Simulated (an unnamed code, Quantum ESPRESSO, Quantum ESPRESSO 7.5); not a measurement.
# puckered SnSe, 1 layer: response to a perpendicular field

How does puckered SnSe, 1 layer respond to a gate-like field without added charge?

Calculated with Quantum ESPRESSO 7.5; plane-wave DFT, LDA, GBRV ultrasoft pseudopotentials (geometry and cross-check by the unnamed code with PAW datasets; geometry under PBE).

## (1) Starting point

The cell holds 4 atoms: 2 Sn and 2 Se. Its edges and angles: a = 4.400 Å, b = 4.290 Å, c = 19.794 Å, α = 90.0°, β = 90.0°, γ = 90.0°. It derives from SnSe. Vacuum lies along c.

## (2) Geometry from the unnamed code

The geometry comes first, from a plane-wave PAW code, so that the later runs on this slab share one structure.

input.yaml

```yaml
crystal:
  lattice:
    - [4.4, 0.0, 0.0]
    - [0.0, 4.29, 0.0]
    - [0.0, 0.0, 19.7936]
  atoms:
    - { symbol: Sn, position: [0.06, 0.0, 0.4294317355] }
    - { symbol: Se, position: [0.44, 0.5, 0.4344838736] }
    - { symbol: Se, position: [0.94, 0.0, 0.5655161264] }
    - { symbol: Sn, position: [0.56, 0.5, 0.5705682645] }
kpoints:
  mp_grid: { grid: [8, 8, 1] }
hamiltonian:
  xc: pbe
scf:
  occupations: { method: fermi_dirac, width: 0.05 }
  convergence: { dr2_threshold: 1.0e-08 }
efield:
  axis: 3
  dipole_correction: true
  ramp_position: 0.97
  ramp_width: 0.04
relax:
  f_tol: 0.01
  cell: { fix: [c, alpha, beta] }
output:
  write_potential: true
  write_density: true
  volumetric_format: npy
```

The run is started by

```sh
$ dft run input.yaml --threads 4 --pin off --max-ram 8192MiB --backend cpu --events-out ev --progress --plain --runs-dir out
```

Numbers of over 12 decimals in the logs are rounded to 6 here.

What it wrote:

```text
Warning: relax.cell: scf.convergence.dr2_threshold = 1e-8 eV is looser than the 4e-10 eV advised for a relaxation that steers and ends on the stress (1e-10 eV for each atom of the cell: 4). What an SCF threshold leaves in a stress goes as its square root, and in the free energy as the threshold itself, and one threshold admits the most on a small cell: [figures from the program's tests cut] Set scf.convergence.dr2_threshold to 4e-10 eV or tighter. The threshold is an SCF's pass mark: one that does not reach it within its budget of iterations ends unconverged, or closes short of it on a stop that the run arms, and scf.convergence.dr2_threshold's page says what that costs each kind of run
Engine: dft, aarch64-unknown-linux-gnu
Pseudopotentials: kind: paw
Pseudopotential: Sn, paw, valence charge 14, recommended cutoff 420 eV (normal), Sn.paw
Pseudopotential: Se, paw, valence charge 16, recommended cutoff 420 eV (normal), Se.paw
Functional definition: PBE
  parameter kappa = 0.804
  parameter beta = 0.066725
  exchange = pbe_x(kappa = kappa, mu = beta*pi^2/3)
  correlation = pbe_c(beta = beta)
Crystal: 4 atoms, lattice volume = 373.624 Å³
Basis set: ecut = 420 eV, 7315 PW (Γ), exchange–correlation on 60×60×270 points (8 copies of the dense FFT grid, shifted against one another)
Bands: 36, of which v1, the nominal top of the filled ones, is band 30 counted from 1 (29 counted from 0)
Symmetry: 2 space group operations
k-points: 25 of 64 (time reversal used)
Non-local potential: Sn, projectors of the file, l = 0: 2, l = 1: 2, l = 2: 2, l = 3: 2
Non-local potential: Se, projectors of the file, l = 0: 2, l = 1: 2, l = 2: 3, l = 3: 1
PAW form: soft (Blöchl's): semilocal exchange-correlation on the pseudo side does not see the compensation charge
PAW one-centre angular grid: Sn, 590 points (default); XC on 64 Gauss nodes
PAW one-centre angular grid: Se, 590 points (default); XC on 64 Gauss nodes
Initial density: superposition of atomic densities (neutral atoms: chi_scale 0, normalization atom), corrected by the library's trained network
Initial wavefunctions: pseudopotential atomic-orbital guess
Functional: x = pbe(κ = 0.804, μ = 0.219515), c = pbe(β = 0.066725)
SCF iter   1: F=—  HF=-22987.985409 eV  |F-HF|=—  |Δ(HF+E_count)|=         —  Δρ=9.92e-4  dr2=6.19e-3  ethr=1.77e-3  p=-0.000 e·Å  D=-4.59e-6 V/Å  ΔV_dip=0.00 eV  dr2_dipole=1.36e-8  V_vac-E_F(+/−)=4.10/4.10 eV  ⟨swp⟩=8.6  Hψ=4121  notcnv=0
efield: sawtooth ramp at fractional position 0.9700 (set: `efield.ramp_position`, or a place that a band, a saddle search or an elastic batch's reference lends), width 0.0400; the density the first Hamiltonian is built on has a dipole p = -0.000 e·Å; the dipole correction subtracts the counter field D = -4.59e-6 V/Å, which shifts the + side's vacuum level by +0.00 eV against the − side's; the planar-averaged density in the ramp window peaks in size at 4.9e-6 e/Å³
preconditioner: auto → Resta (q_TF=auto, 2.011 Å⁻¹)  ε∞=2.0  [insulator: Δε(μ)=1.280 eV  Ē_g=8.507 eV  σ=0.050 eV  W_gap=1.00  n_scr=48 (ndim 8)  ℏωp=8.6 eV  f_vac=0.662  D(μ)=0.00/eV (n_scr^D=0)  ε∞_Penn≈2.0  vacuum switching on, ρ_ref=5.2e-3 e/Å³]
SCF iter   2: F=—  HF=-22987.984943 eV  |F-HF|=—  |Δ(HF+E_count)|=   4.66e-4  Δρ=5.05e-4  dr2=1.48e-3  ethr=1.03e-5  p=-0.000 e·Å  D=-3.08e-5 V/Å  ΔV_dip=0.00 eV  dr2_dipole=8.73e-8  V_vac-E_F(+/−)=4.06/4.06 eV  ⟨swp⟩=2.0  Hψ=1643  notcnv=0  defer=8
SCF iter   3: F=—  HF=-22987.985096 eV  |F-HF|=—  |Δ(HF+E_count)|=   1.53e-4  Δρ=2.21e-4  dr2=2.63e-4  ethr=2.46e-6  p=0.000 e·Å  D=5.47e-5 V/Å  ΔV_dip=-0.00 eV  dr2_dipole=2.30e-7  V_vac-E_F(+/−)=4.03/4.03 eV  ⟨swp⟩=2.9  Hψ=1379  notcnv=0  defer=8
SCF iter   4: F=—  HF=-22987.985276 eV  |F-HF|=—  |Δ(HF+E_count)|=   1.80e-4  Δρ=6.70e-5  dr2=3.32e-5  ethr=4.38e-7  p=-0.000 e·Å  D=-1.62e-4 V/Å  ΔV_dip=0.00 eV  dr2_dipole=2.49e-6  V_vac-E_F(+/−)=4.01/4.00 eV  ⟨swp⟩=2.3  Hψ=1347  notcnv=0  defer=8
SCF iter   5: F=—  HF=-22987.985273 eV  |F-HF|=—  |Δ(HF+E_count)|=   3.10e-6  Δρ=3.67e-5  dr2=2.95e-5  ethr=5.53e-8  p=0.001 e·Å  D=3.12e-4 V/Å  ΔV_dip=-0.01 eV  dr2_dipole=8.21e-6  V_vac-E_F(+/−)=3.99/4.00 eV  ⟨swp⟩=2.0  Hψ=1370  notcnv=0  defer=8
SCF iter   6: F=—  HF=-22987.985270 eV  |F-HF|=—  |Δ(HF+E_count)|=   2.98e-6  Δρ=1.99e-5  dr2=5.79e-6  ethr=4.91e-8  p=-0.000 e·Å  D=-1.13e-4 V/Å  ΔV_dip=0.00 eV  dr2_dipole=1.21e-6  V_vac-E_F(+/−)=4.00/3.99 eV  ⟨swp⟩=2.0  Hψ=985  notcnv=0  defer=8
SCF iter   7: F=—  HF=-22987.985262 eV  |F-HF|=—  |Δ(HF+E_count)|=   7.43e-6  Δρ=7.13e-6  dr2=3.83e-7  ethr=9.66e-9  p=-0.000 e·Å  D=-2.03e-5 V/Å  ΔV_dip=0.00 eV  dr2_dipole=5.61e-8  V_vac-E_F(+/−)=4.00/4.00 eV  ⟨swp⟩=2.0  Hψ=991  notcnv=0  defer=11
SCF iter   8: F=—  HF=-22987.985263 eV  |F-HF|=—  |Δ(HF+E_count)|=   2.30e-7  Δρ=1.38e-6  dr2=1.12e-8  ethr=6.38e-10  p=0.000 e·Å  D=1.28e-6 V/Å  ΔV_dip=-0.00 eV  dr2_dipole=1.56e-9  V_vac-E_F(+/−)=4.00/4.00 eV  ⟨swp⟩=2.0  Hψ=1070  notcnv=0  defer=11
SCF iter   9: F=-22987.985263 eV  HF=-22987.985263 eV  |F-HF|=1.31e-10  |Δ(HF+E_count)|=   1.62e-8  Δρ=3.87e-7  dr2=6.74e-10  ethr=1.67e-11  p=0.000 e·Å  D=5.13e-6 V/Å  ΔV_dip=-0.00 eV  dr2_dipole=1.30e-11  V_vac-E_F(+/−)=4.00/4.00 eV  ⟨swp⟩=8.2  Hψ=5213  notcnv=0
SCF 1 converged in 9 iterations: F = -22987.985263 eV  dr2 = 6.74e-10
  greatest PAW one-centre occupation: 1.000 electrons in one spin orbital (limit 2), on the Se atom at site 1 (counted from 0), in its partial waves of l = 2
relax step   1: F+E_penalty+E_count = -22987.98526263 eV  Δ(F+E_penalty+E_count) = +0.000e0 eV  max|allowed force component| = 7.469e-1 eV/Å  Δτ_max = 0.0000 Å  P = +0.848 GPa  Ω = 373.624 Å³  fix = [c, alpha, beta]  reactions: c +0.238 GPa; beta -0.000 GPa/rad  (9 SCF iters, accepted)
Crystal: 4 atoms, lattice volume = 377.177 Å³
Basis set: ecut = 420 eV, 7387 PW (Γ), exchange–correlation on 60×60×270 points (8 copies of the dense FFT grid, shifted against one another)
Initial density: handed on by an earlier stage of this run
Initial wavefunctions: those handed on with the density
iter 1 solved again at ethr=2.31e-4 eV; its pass at ethr=3.10e-3 eV (dr2=1.39e-1 eV) is discarded
SCF iter   1: F=—  HF=-22988.140066 eV  |F-HF|=—  |Δ(HF+E_count)|=         —  Δρ=4.52e-3  dr2=1.39e-1  ethr=2.31e-4  p=0.000 e·Å  D=4.40e-6 V/Å  ΔV_dip=-0.00 eV  dr2_dipole=6.78e-11  V_vac-E_F(+/−)=3.93/3.93 eV  ⟨swp⟩=1.4  Hψ=4915  notcnv=0
[...]
relax step   3: F+E_penalty+E_count = -22988.15646919 eV  Δ(F+E_penalty+E_count) = -4.780e-2 eV  max|allowed force component| = 3.687e-2 eV/Å  Δτ_max = 0.0991 Å  P = -0.069 GPa  Ω = 376.678 Å³  energy of the carried Pulay correction = -1.521e-4 eV  fix = [c, alpha, beta]  reactions: c -0.042 GPa; beta +0.000 GPa/rad  (9 SCF iters, accepted)
[...]
relax step   4: F+E_penalty+E_count = -22988.15761232 eV  Δ(F+E_penalty+E_count) = -1.143e-3 eV  max|allowed force component| = 1.289e-2 eV/Å  Δτ_max = 0.0145 Å  P = -0.008 GPa  Ω = 376.160 Å³  energy of the carried Pulay correction = -1.264e-4 eV  fix = [c, alpha, beta]  reactions: c +0.025 GPa; beta -0.000 GPa/rad  (7 SCF iters, accepted)
[...]
relax step   5: F+E_penalty+E_count = -22988.15787640 eV  Δ(F+E_penalty+E_count) = -2.641e-4 eV  max|allowed force component| = 9.069e-3 eV/Å  Δτ_max = 0.0038 Å  P = +0.010 GPa  Ω = 375.115 Å³  energy of the carried Pulay correction = -7.442e-5 eV  fix = [c, alpha, beta]  reactions: c +0.017 GPa; beta +0.000 GPa/rad  (7 SCF iters, accepted)
Initial wavefunctions: pseudopotential atomic-orbital guess (no wavefunctions were taken with the density)
iter 1 solved again at ethr=6.11e-7 eV; its pass at ethr=3.10e-3 eV (dr2=3.67e-4 eV) is discarded
SCF iter   1: F=—  HF=-22988.154652 eV  |F-HF|=—  |Δ(HF+E_count)|=         —  Δρ=9.49e-5  dr2=7.17e-7  ethr=6.11e-7  p=0.000 e·Å  D=8.26e-6 V/Å  ΔV_dip=-0.00 eV  dr2_dipole=1.26e-10  V_vac-E_F(+/−)=3.88/3.88 eV  ⟨swp⟩=3.4  Hψ=6047  notcnv=0
efield: sawtooth ramp at fractional position 0.9700 (set: `efield.ramp_position`, or a place that a band, a saddle search or an elastic batch's reference lends), width 0.0400; the density the first Hamiltonian is built on has a dipole p = 0.000 e·Å; the dipole correction subtracts the counter field D = 8.26e-6 V/Å, which shifts the + side's vacuum level by -0.00 eV against the − side's; the planar-averaged density in the ramp window peaks in size at 8.0e-6 e/Å³
eigensolver tolerance schedule: the retry pair's looser diagonalisation over-reported the residual by 510.48 of it (diagonalisation noise at 0.11 of the residual, at the tolerance the schedule requests for it); recorded, not acted on — ethr = c·dr2/N_el stays at c = 1.0e-1
preconditioner: auto → Resta (q_TF=auto, 2.010 Å⁻¹)  ε∞=2.1  [insulator: Δε(μ)=1.122 eV  Ē_g=8.279 eV  σ=0.050 eV  W_gap=1.00  n_scr=48 (ndim 8)  ℏωp=8.6 eV  f_vac=0.664  D(μ)=0.00/eV (n_scr^D=0)  ε∞_Penn≈2.1  vacuum switching on, ρ_ref=5.0e-3 e/Å³]
SCF iter   2: F=—  HF=-22988.156758 eV  |F-HF|=—  |Δ(HF+E_count)|=   2.11e-3  Δρ=4.76e-5  dr2=1.85e-7  ethr=1.19e-9  p=0.000 e·Å  D=1.10e-5 V/Å  ΔV_dip=-0.00 eV  dr2_dipole=2.91e-10  V_vac-E_F(+/−)=3.88/3.88 eV  ⟨swp⟩=3.0  Hψ=1789  notcnv=0
SCF iter   3: F=—  HF=-22988.157919 eV  |F-HF|=—  |Δ(HF+E_count)|=   1.16e-3  Δρ=3.58e-6  dr2=4.30e-8  ethr=3.08e-10  p=-0.000 e·Å  D=-5.59e-7 V/Å  ΔV_dip=0.00 eV  dr2_dipole=9.63e-9  V_vac-E_F(+/−)=3.88/3.88 eV  ⟨swp⟩=4.0  Hψ=1647  notcnv=0
SCF iter   4: F=—  HF=-22988.157939 eV  |F-HF|=—  |Δ(HF+E_count)|=   1.98e-5  Δρ=1.10e-6  dr2=2.56e-8  ethr=7.17e-11  p=0.000 e·Å  D=1.81e-5 V/Å  ΔV_dip=-0.00 eV  dr2_dipole=7.75e-9  V_vac-E_F(+/−)=3.88/3.88 eV  ⟨swp⟩=3.5  Hψ=1546  notcnv=0
SCF iter   5: F=-22988.157941 eV  HF=-22988.157941 eV  |F-HF|=4.19e-7  |Δ(HF+E_count)|=   1.67e-6  Δρ=4.14e-7  dr2=1.14e-9  ethr=1.67e-11  p=0.000 e·Å  D=9.96e-6 V/Å  ΔV_dip=-0.00 eV  dr2_dipole=5.40e-11  V_vac-E_F(+/−)=3.88/3.88 eV  ⟨swp⟩=8.5  Hψ=5408  notcnv=0
SCF 6 converged in 5 iterations: F = -22988.157941 eV  dr2 = 1.14e-9
relax step   6: F+E_penalty+E_count = -22988.15794115 eV  Δ(F+E_penalty+E_count) = -6.475e-5 eV  max|allowed force component| = 9.068e-3 eV/Å  Δτ_max = 0.0000 Å  P = +0.009 GPa  Ω = 375.115 Å³  fix = [c, alpha, beta]  reactions: c +0.017 GPa; beta +0.000 GPa/rad  stress off target by 2.51e-2 GPa on what of the cell is left free  SCF on the basis re-selected at this cell (its energy is not comparable with the rows above)  (5 SCF iters)
basis re-selected at this cell: Δ(F+E_penalty+E_count) = -6.475e-5 eV, ΔP = -0.001 GPa vs the last step (what re-selecting the basis moved, of the pressure what is left beyond the Pulay correction that the steps carried, after the strain that the cell walked since its last selection, with what the two solves' SCF thresholds leave and, on support functions, any second-order correction that the steps lacked; it is no m [...]
WARN: The input density's exchange-correlation potential varies sharply where the density is thin. Do not read a vacuum level from v_tot or v_xc, or from such a field of the output density. On a cell that repeats whose density bears no net charge and no dipole along the vacuum's axis use v_es (v_loc + v_h of the components); under efield.dipole_correction with no amplitude use v_es + v_field, which holds any external [...]
SCF converged after 5 iterations
Free energy (F): -22988.157941 eV
Harris-Foulkes:  -22988.157941 eV  (|F-HF|=4.19e-7)
Internal energy: -22988.157940 eV  (E = F + TS)
E sigma→0 (E₀):  -22988.157941 eV
Entropy (-TS):   -0.000001 eV (-0.000 meV/atom)
Fermi energy:    -0.077650 eV
Dipole field:    D = 0.000003 V/Å  (p = 0.000006 e·Å, saw-weighted, corrected)
Work function:   Φ+ = 3.8793 eV   Φ− = 3.8793 eV
Levels:          The Fermi level and band energies are counted from a zero that moves with the ramp; work functions are not
--- Per-component energies (eV) ---
  E_band       = -1507.396721
  E_kinetic    = 605.833597
  E_local      = -38608.107903  (includes V_loc(G=0)·N_el)
  E_nonlocal   = -1257.173094
  E_hartree    = 19201.142523
  E_xc         = -973.930652
  E_vxc        = -387.957171  (∫ρ·V_xc dr)
  E_paw        = -12088.821034  (= ΣΔE_a)
  E_vpaw       = -262.282505  (= ΣTr[D̂ρ^β])
  E_aug_tail   = -0.001198  (compensation charges beyond the density's cutoff)
  E_efield     = 0.000000  (sawtooth field / dipole correction)
  E_vefield    = -0.000033  (∫n·V_field dr)
  E_ewald      = 10132.899821
  E_smearing   = -0.000001  (= −TS)
  E_closure    = 0.000000  (closes the sum)
  Σ components = -22988.157941   (vs F -22988.157941, Δ=0.00e0)
--- Forces (eV/Å), atoms counted from 1 ---
  atom   1  Sn     0.00008109    -0.00000000    -0.00556084
  atom   2  Se    -0.00007324     0.00000000    -0.00901224
  atom   3  Se    -0.00009643     0.00000000     0.00906883
  atom   4  Sn     0.00008711    -0.00000000     0.00550619
  max |Σ_I F_I| component: 1.94e-6 eV/Å
--- Stress (GPa, compression-positive) ---
       -0.015361      -0.000000      -0.000010
       -0.000000       0.025097       0.000000
       -0.000010       0.000000       0.016678
  P = ⅓ Tr σ = 0.0088 GPa (0.088 kbar)
--- Band table (eV; the first three rows and the last of 25) ---
  k-point 0: bands = [... 26 lower, -3.5680, -2.4198, -2.3919, -1.1755, 0.9363, 2.6491, 3.1555, 3.2968, ... 2 higher]
  k-point 1: bands = [... 26 lower, -3.3892, -2.4103, -2.0568, -1.2279, 0.9896, 2.6765, 2.8814, 2.9368, ... 2 higher]
  k-point 2: bands = [... 26 lower, -3.0120, -2.2624, -1.4478, -1.4060, 1.1983, 1.4768, 2.0881, 2.6594, ... 2 higher]
  k-point 24: bands = [... 26 lower, -3.8721, -3.8721, -2.3060, -2.3060, 2.6526, 2.6527, 4.1927, 4.1927, ... 2 higher]
--- Relaxed structure (5 steps of the walk, 5 accepted, 1 SCFs on fresh bases) ---
  F+E_penalty+E_count = -22988.15794115 eV   max|allowed force component| = 9.068e-3 eV/Å   (the final SCF, on the basis selected at the relaxed cell)
  cell:  # Å, volume = 375.1148 Å³
    - [4.432308, 0.0, 0]
    - [0.0, 4.275722, 0.0]
    - [0, 0.0, 19.7936]
  atoms:
    - { symbol: Sn, position: [0.029516, 0.0, 0.430194] }
    - { symbol: Se, position: [0.470484, 0.500000, 0.432872] }
    - { symbol: Se, position: [0.970485, 0.0, 0.567128] }
    - { symbol: Sn, position: [0.529516, 0.500000, 0.569806] }
```

Wall time 44 s (4 threads of Arm Neoverse V2, shared host); peak memory 0.79 GiB.

The steps of the relaxation:

```csv
step,energy less that of the first step (eV),largest force component (eV/Å),pressure (GPa),volume (Å³)
1,0.0000,0.7469,0.85,373.62
2,-0.1234,0.4422,-0.52,377.18
3,-0.1712,0.0369,-0.07,376.68
4,-0.1723,0.0129,-0.01,376.16
5,-0.1726,0.0091,0.01,375.11
6*,-0.1727,0.0091,0.01,375.11
```

Relaxation steps marked * repeat the geometry before them on a plane-wave basis chosen anew for their cell, so energy and pressure can jump there.

```csv
cell as run,before,after,change
a (Å),4.400,4.432,+0.7 %
b (Å),4.290,4.276,-0.3 %
```

The atoms that moved most (Å, along periodic axes as changes of fractional coordinates times the final cell, across vacuum about the mean position):

```csv
atom,dx,dy,dz,length
Se3,0.135,0.000,0.032,0.139
Se2,0.135,0.000,-0.032,0.139
Sn1,-0.135,0.000,0.015,0.136
Sn4,-0.135,0.000,-0.015,0.136
```

Final coordinates:

```xyz
4
Lattice="4.4323 0.0000 0.0000 0.0000 4.2757 0.0000 0.0000 0.0000 19.7936" Properties=species:S:1:pos:R:3
Sn    0.1308    0.0000    8.5151
Se    2.0853    2.1379    8.5681
Se    4.3015    0.0000   11.2255
Sn    2.3470    2.1379   11.2785
```

Read from the output:

| Item | Value |
| --- | --- |
| free energy | -22988.1579 eV |
| Fermi energy | -0.07765 eV |
| gap by band count | 1.122 eV |
| symmetry operations | 2 |
| dipole along the normal | 5.69e-6 e·Å |
| vacuum level at the upper face over a Fermi level inside the gap | 3.879 eV |
| vacuum level at the lower face over a Fermi level inside the gap | 3.879 eV |

[end of part 1 of 6]

[Logs are printed without paths, hosts, clocks, repeated set-up lines and the standing remarks that a program may print on its own settings, such as how far it seeks lower states.]

[Hosts, paths, dates, database ids (printed as entryN), source tags and the programs' standing remarks are cut or masked in the printed files.]

[Maps of the electrostatic potential energy from the unnamed code leave out the sawtooth potential of an applied field or a dipole correction, so their vacuum need not be flat; planar profiles and work functions include it.]
